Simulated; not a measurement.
# Simulated STM of 2H-VSSe, 2 layers, AA, part 3 of 5

What would an STM show on 2H-VSSe, 2 layers, AA at several biases?

Plane-wave DFT, LDA, built-in PAW (the session's first sound run).

So far. Step 2 (Relaxation): The lattice constant a goes from 3.250 to 3.168 Å.

## (3) Band densities for the images (continued)

Level of this step: plane-wave DFT, LDA, built-in PAW; Tersoff-Hamann images.

Band density in the ca plane at fractional y = 0.667, with atoms of Se and S within 0.2 Å of it.

Values in Å⁻³, 5 rows by 16 columns, each cell a mean:
```
0.000 0.000 0.000 0.000 0.000 0.001 0.004 0.011 0.039 0.044 0.008 0.002 0.002 0.008 0.019 0.059
0.000 0.000 0.000 0.000 0.000 0.001 0.010 0.027 0.034 0.032 0.016 0.005 0.005 0.022 0.028 0.039
0.000 0.000 0.000 0.000 0.000 0.003 0.029 0.026 0.017 0.025 0.042 0.022 0.015 0.031 0.029 0.014
0.000 0.000 0.000 0.000 0.000 0.004 0.032 0.003 0.012 0.026 0.043 0.028 0.018 0.012 0.022 0.011
0.000 0.000 0.000 0.000 0.000 0.002 0.017 0.038 0.030 0.027 0.026 0.010 0.008 0.034 0.032 0.028
```
Columns run along c (16.0 Å, from fractional 0.05 to 0.65 of the cell), rows up along a (3.2 Å). Atoms in or near the plane, at fractional coordinates: Se at (0.32, 0.33), S at (0.44, 0.33), Se at (0.56, 0.33).

Band density in the ca plane at fractional y = 0.667, with atoms of Se and S within 0.2 Å of it.

Ten even steps from '0' (-0.17 Å⁻³) to '9' (0.35 Å⁻³), each cell a mean:
```
33333333333333344445554433333333344445554433
33333333333333344445554433333333344445554433
33333333333334455555544444433334555555445444
33333333333346777764445666543346777754446666
33333333333358931664346648854458813654346559
33333333333358920664346548854458802654346549
33333333333346877764445667643346877754456667
33333333333334556655444444433334556655445544
```
Columns run along c (16.0 Å, from fractional 0.11 to 0.71 of the cell), rows up along a (3.2 Å). Atoms in or near the plane, at fractional coordinates: Se at (0.32, 0.33), S at (0.44, 0.33), Se at (0.56, 0.33), S at (0.68, 0.33).

By hand: a state at energy E under a flat barrier decays with κ = 0.512 √(barrier in eV) Å⁻¹. For the window at +0.8 V the mean barrier is 5.96 − (+0.40) = 5.56 eV, so κ = 1.21 Å⁻¹ for states at the zone centre; the fit gives 1.22 Å⁻¹. The two agree.

Over the biases and setpoints the corrugation runs from 0.019 to 0.50 Å.

## (4) Another functional: hamiltonian.xc = "r2scan"

This step: plane-wave DFT, r2SCAN, built-in PAW; Tersoff-Hamann images, but for the change named below.

The geometry is kept and the functional is r2SCAN; other changes against the main runs: but for the change named below files and cutoff 420 → 500.

input.yaml reads:

```yaml
crystal:
  lattice:
    - [3.1679913009, 0.0, 0.0]
    - [-1.5839956504, 2.7435609455, 0.0]
    - [0.0, 0.0, 26.4522789158]
  atoms:
    - { symbol: Se, position: [0.3333333333, 0.6666666667, 0.3213333727] }
    - { symbol: V, position: [0.0, 0.0, 0.3834903476], spin: 0.24 }
    - { symbol: S, position: [0.3333333333, 0.6666666667, 0.4357634579], spin: 0.01 }
    - { symbol: Se, position: [0.3333333333, 0.6666666667, 0.564225442] }
    - { symbol: V, position: [0.0, 0.0, 0.6259706149], spin: -0.27 }
    - { symbol: S, position: [0.3333333333, 0.6666666667, 0.6786666273], spin: -0.01 }
magnetization:
  spin_polarized: true
kpoints:
  mp_grid: { grid: [24, 24, 1] }
hamiltonian:
  xc: r2scan
scf:
  occupations: { method: fermi_dirac, width: 0.05 }
  convergence: { dr2_threshold: 1.0e-09 }
  n_extra_bands: 13
efield:
  axis: 3
  dipole_correction: true
  ramp_position: 0.97
  ramp_width: 0.06
output:
  band_densities: [{ e_range: [-2.0, 0] }, { e_range: [0, 2.0] }]
  write_potential: true
  write_density: true
  volumetric_format: npy
```

Started as:

```sh
> dft run input.yaml --threads 4 --pin off --max-ram 6144MiB --backend cpu --events-out ev --progress --plain --runs-dir out
```

Numbers of over 12 decimals in the logs are rounded to 6 here.

Log:

```text
[...]
Crystal: 6 atoms, lattice volume = 229.912 Å³
Basis set: ecut = 500 eV, 5791 PW (Γ), exchange–correlation on 96×96×800 points (64 copies of the dense FFT grid, shifted against one another)
Bands: 48, of which v1, the nominal top of the filled ones, is band 35 counted from 1 (34 counted from 0)
Symmetry: 6 space group operations
k-points: 61 of 576 (time reversal used)
[...]
Starting moments: Σ|m| = 0.53 μB on 4 of 6 sites
[...]
SCF iter   1: F=—  HF=-18606.416928 eV  |F-HF|=—  |Δ(HF+E_count)|=         —  Δρ=2.04e-2 (↑2.04e-2 ↓2.04e-2)  dr2=4.94e0  dr2_τ=3.27e-2  dr2_m=3.51e-3  M=-0.028 μB ∫|m|=0.549 μB  β_m=1.00  ethr=3.10e-3  p=-0.000 e·Å  D=-4.22e-8 V/Å  ΔV_dip=0.00 eV  dr2_dipole=3.06e-1  V_vac-E_F(+/−)=6.59/6.59 eV  ⟨swp⟩=10.9  Hψ=30163  notcnv=0  defer=58
[...]
SCF iter  21: F=-18607.306754 eV  HF=-18607.306754 eV  |F-HF|=0.00e0  |Δ(HF+E_count)|=  2.58e-10  Δρ=4.21e-8 (↑4.21e-8 ↓1.20e-8)  dr2=1.17e-11  dr2_τ=9.50e-14  dr2_m=6.28e-13  M=-0.021 μB ∫|m|=2.634 μB  ethr=1.00e-12  p=-0.028 e·Å  D=-2.18e-2 V/Å  ΔV_dip=0.58 eV  dr2_dipole=1.75e-14  V_vac-E_F(+/−)=5.93/5.35 eV  ⟨swp⟩=3.8  Hψ=14223  notcnv=0
SCF 1 converged in 21 iterations: F = -18607.306754 eV  dr2 = 1.17e-11
[...]
this state was not tested for a lower state beside it, because the mixer in use, unlike msr1, does not test its closes by its own steps (another_mixer; see scf.mixing.algorithm and scf.lower_state_search)
SCF converged after 21 iterations
[...]
Magnetization: -0.0212 μB (34.9894 up, 35.0106 down)
Absolute magnetization: 2.6214 μB (∫|ρ↑−ρ↓|, with the PAW one-centre terms)
[...]
Per-site moments (μB) at R_I (Å): [(-0.079367, 1.014512), (0.834901, 0.945819), (-0.00632637, 0.945819), (0.081853, 1.011514), (-0.864278, 0.948609), (0.018717, 0.948609)]
Free energy (F): -18607.306754 eV
[...]
Internal energy: -18607.302014 eV  (E = F + TS)
E sigma→0 (E₀):  -18607.304384 eV
Entropy (-TS):   -0.004740 eV (-0.790 meV/atom)
Fermi energy:    1.825949 eV
Dipole field:    D = -0.021837 V/Å  (p = -0.027745 e·Å, saw-weighted, corrected)
Work function:   Φ+ = 5.9323 eV   Φ− = 5.3547 eV
[...]
--- Band table (eV; the first three rows and the last of 122) ---
  k-point 0 ↑: bands = [... 31 lower, 0.6516, 1.2407, 1.2407, 1.7722, 3.2385, 4.5007, 4.5007, 4.8159, ... 9 higher]
  k-point 1 ↑: bands = [... 31 lower, 0.6408, 1.1858, 1.2080, 1.7722, 3.2233, 4.4379, 4.5084, 4.6792, ... 9 higher]
  k-point 2 ↑: bands = [... 31 lower, 0.6028, 1.0365, 1.1199, 1.7547, 3.1712, 4.2658, 4.3500, 4.4818, ... 9 higher]
  k-point 60 ↓: bands = [... 31 lower, -1.6839, -0.2249, 0.3324, 1.5502, 2.4360, 2.6096, 3.9304, 3.9984, ... 9 higher]
--- Band densities, each state counted as filled ---
  window                                       electrons  max residual (eV)  cut levels
  e_range: [-2, 0]                   4.104167 + 4.017361             3.1e-6           0
  e_range: [0, 2]                    2.819444 + 2.743056             4.4e-4           0
```

Wall time 2.3 min (4 threads of Intel Xeon Platinum 8259CL at 2.50GHz (Skylake/Cascade Lake), shared host); peak memory 2.4 GiB.

This step gave:

```
energy at zero smearing        : -18607.3044 eV
total moment                   : -0.02116 μB
site moments                   : -0.07937, 0.8349, -0.006326, 0.08185, -0.8643, 0.01872 μB
dipole along the normal        : -0.02775 e·Å
decay constant at -2 V         : 1.427 Å⁻¹
decay constant at +2 V         : 1.203 Å⁻¹
step between the vacuum levels : 0.5776 eV
```

Tip height over the top atom over a1 and a2. Constant current at the density 1.152e-04 e/Å^3, sample bias -2 V.

Values in Å, 12 rows by 16 columns, each cell a mean:
```
2.80 2.84 2.90 2.95 3.01 3.04 3.07 3.08 3.08 3.06 3.03 2.99 2.93 2.88 2.82 2.80
2.87 2.92 2.98 3.03 3.08 3.10 3.12 3.12 3.11 3.09 3.05 3.00 2.94 2.88 2.84 2.83
2.94 2.99 3.05 3.09 3.13 3.15 3.15 3.15 3.13 3.10 3.05 3.00 2.93 2.89 2.87 2.88
3.00 3.04 3.10 3.13 3.16 3.17 3.16 3.15 3.12 3.08 3.03 2.98 2.92 2.90 2.90 2.94
3.03 3.08 3.12 3.14 3.16 3.16 3.15 3.13 3.09 3.05 2.99 2.95 2.91 2.91 2.94 2.98
3.05 3.08 3.12 3.13 3.14 3.14 3.11 3.09 3.05 3.00 2.95 2.92 2.90 2.92 2.96 3.00
3.04 3.07 3.09 3.10 3.10 3.09 3.06 3.03 2.99 2.95 2.91 2.90 2.90 2.92 2.96 3.00
3.01 3.03 3.04 3.04 3.03 3.02 2.99 2.97 2.93 2.91 2.89 2.89 2.90 2.92 2.95 2.98
2.96 2.97 2.97 2.97 2.96 2.95 2.93 2.92 2.90 2.89 2.89 2.89 2.90 2.91 2.93 2.94
2.89 2.89 2.89 2.89 2.89 2.90 2.91 2.91 2.92 2.92 2.92 2.92 2.91 2.90 2.90 2.89
2.82 2.82 2.83 2.85 2.88 2.91 2.94 2.96 2.97 2.97 2.96 2.94 2.92 2.89 2.86 2.84
2.78 2.80 2.84 2.88 2.93 2.97 3.00 3.02 3.03 3.02 3.00 2.97 2.93 2.89 2.83 2.80
```
Columns: a1 from 0 to 0.958; rows upwards: a2 from 0 to 0.958.

Tip height over the top atom over a1 and a2. Constant current at the density 1.037e-04 e/Å^3, sample bias -2 V, tip polarisation 0.4 along the up spin.

Ten even steps from '_' (2.77 Å) to '@' (3.17 Å):
```
____..::--==++++****########****++++==--::..____
__..::--==++****####%%%%%%####****++==--::..____
..::--==++**####%%%%%%%%%%%%####**++==--::......
::--==++**####%%%%@@@@@@%%%%####**++==--::......
--==++**####%%@@@@@@@@@@@@%%####**++==--::::::::
==++**####%%@@@@@@@@@@@@@@%%####**++==--::::::--
==++**##%%@@@@@@@@@@@@@@@@%%##**++====--::::--==
++**##%%%%@@@@@@@@@@@@@@%%%%##**++==----------==
****##%%@@@@@@@@@@@@@@@@%%##****++==--------==++
**##%%%%@@@@@@@@@@@@@@%%%%##**++==----------==++
**##%%%%@@@@@@@@@@@@%%%%##**++====--------====++
**##%%%%%%@@@@@@%%%%%%##**++++==----------==++++
**####%%%%%%%%%%%%####**++++==----::::----==++++
****##############****++++==----::::::----==++++
******########******++====----::::::::----====++
++++**********++++++====----::::::::::----====++
==++++++++++++======------::::::::::::------====
================----------::::::::::----------==
------------------------------------------------
::::::::::::::::--------------------------::::::
..........::::::------============------::::::..
______....::::----======++++++======----::::....
______....::--====++++++++++++++++====--::....__
______..::--====++**************++====--::..____
```
Columns: a1 from 0 to 0.958; rows upwards: a2 from 0 to 0.958.

Tip height over the top atom over a1 and a2. Constant current at the density 6.943e-05 e/Å^3, sample bias +2 V.

Ten even steps from '0' (2.88 Å) to '9' (3.10 Å):
```
001123456677776654321100
011234567777777654321100
112345677888877654321100
223456788898887654322111
234567889999887654322112
345678899999887654332223
456788999999887654332233
567789999999877654333334
567889999998876554333345
677899999998776544333445
677889999887765544334455
677888888877665444344456
677788887776654444444456
667777777665544443444455
566666666555444433444455
555555555544444333444445
444444444444443333444444
333333333333344444333333
222222333333444444333333
211122223334444444333222
111111223344444444332211
000011233445555544332110
000012334555665554332100
000122345566666554322100
```
Columns: a1 from 0 to 0.958; rows upwards: a2 from 0 to 0.958.

Tip height over the top atom over a1 and a2. Constant current at the density 7.413e-05 e/Å^3, sample bias +2 V, tip polarisation 0.4 along the up spin.

Values in Å, 12 rows by 16 columns, each cell a mean:
```
2.88 2.90 2.93 2.96 3.00 3.03 3.05 3.05 3.05 3.04 3.02 2.99 2.95 2.92 2.89 2.87
2.91 2.94 2.98 3.01 3.05 3.07 3.08 3.08 3.07 3.05 3.02 2.99 2.95 2.92 2.90 2.89
2.96 2.99 3.03 3.05 3.08 3.09 3.10 3.10 3.08 3.06 3.02 2.99 2.95 2.93 2.92 2.93
3.00 3.03 3.06 3.08 3.10 3.11 3.11 3.10 3.07 3.05 3.02 2.99 2.96 2.94 2.95 2.96
3.02 3.05 3.08 3.09 3.10 3.11 3.10 3.08 3.06 3.03 3.00 2.98 2.96 2.96 2.97 2.99
3.04 3.06 3.08 3.09 3.09 3.09 3.07 3.06 3.03 3.01 2.99 2.97 2.97 2.97 2.99 3.01
3.03 3.04 3.06 3.06 3.06 3.05 3.04 3.02 3.00 2.99 2.97 2.97 2.97 2.98 2.99 3.01
3.01 3.01 3.02 3.02 3.02 3.01 3.00 2.99 2.98 2.97 2.97 2.97 2.97 2.98 2.99 3.00
2.97 2.97 2.97 2.97 2.97 2.97 2.97 2.97 2.97 2.97 2.97 2.97 2.97 2.97 2.97 2.97
2.93 2.92 2.93 2.93 2.94 2.95 2.96 2.97 2.97 2.98 2.98 2.97 2.96 2.95 2.94 2.93
2.89 2.89 2.90 2.91 2.93 2.95 2.97 2.99 2.99 3.00 2.99 2.98 2.96 2.94 2.92 2.90
2.87 2.87 2.90 2.92 2.96 2.98 3.01 3.02 3.02 3.02 3.00 2.98 2.95 2.93 2.89 2.88
```
Columns: a1 from 0 to 0.958; rows upwards: a2 from 0 to 0.958.

Site moment by atom:

```tsv
atom	site moment (μB)
Se1	-0.079
V2	0.835
S3	-0.006
Se4	0.082
V5	-0.864
S6	0.019
```

The gap is 0.12 eV.

[end of part 3 of 5]

[Logs are printed without paths, hosts, clocks, repeated set-up lines and the standing remarks that a program may print on its own settings, such as how far it seeks lower states.]

[Hosts, paths, dates, database ids (printed as entryN), source tags and the programs' standing remarks are cut or masked in the printed files.]
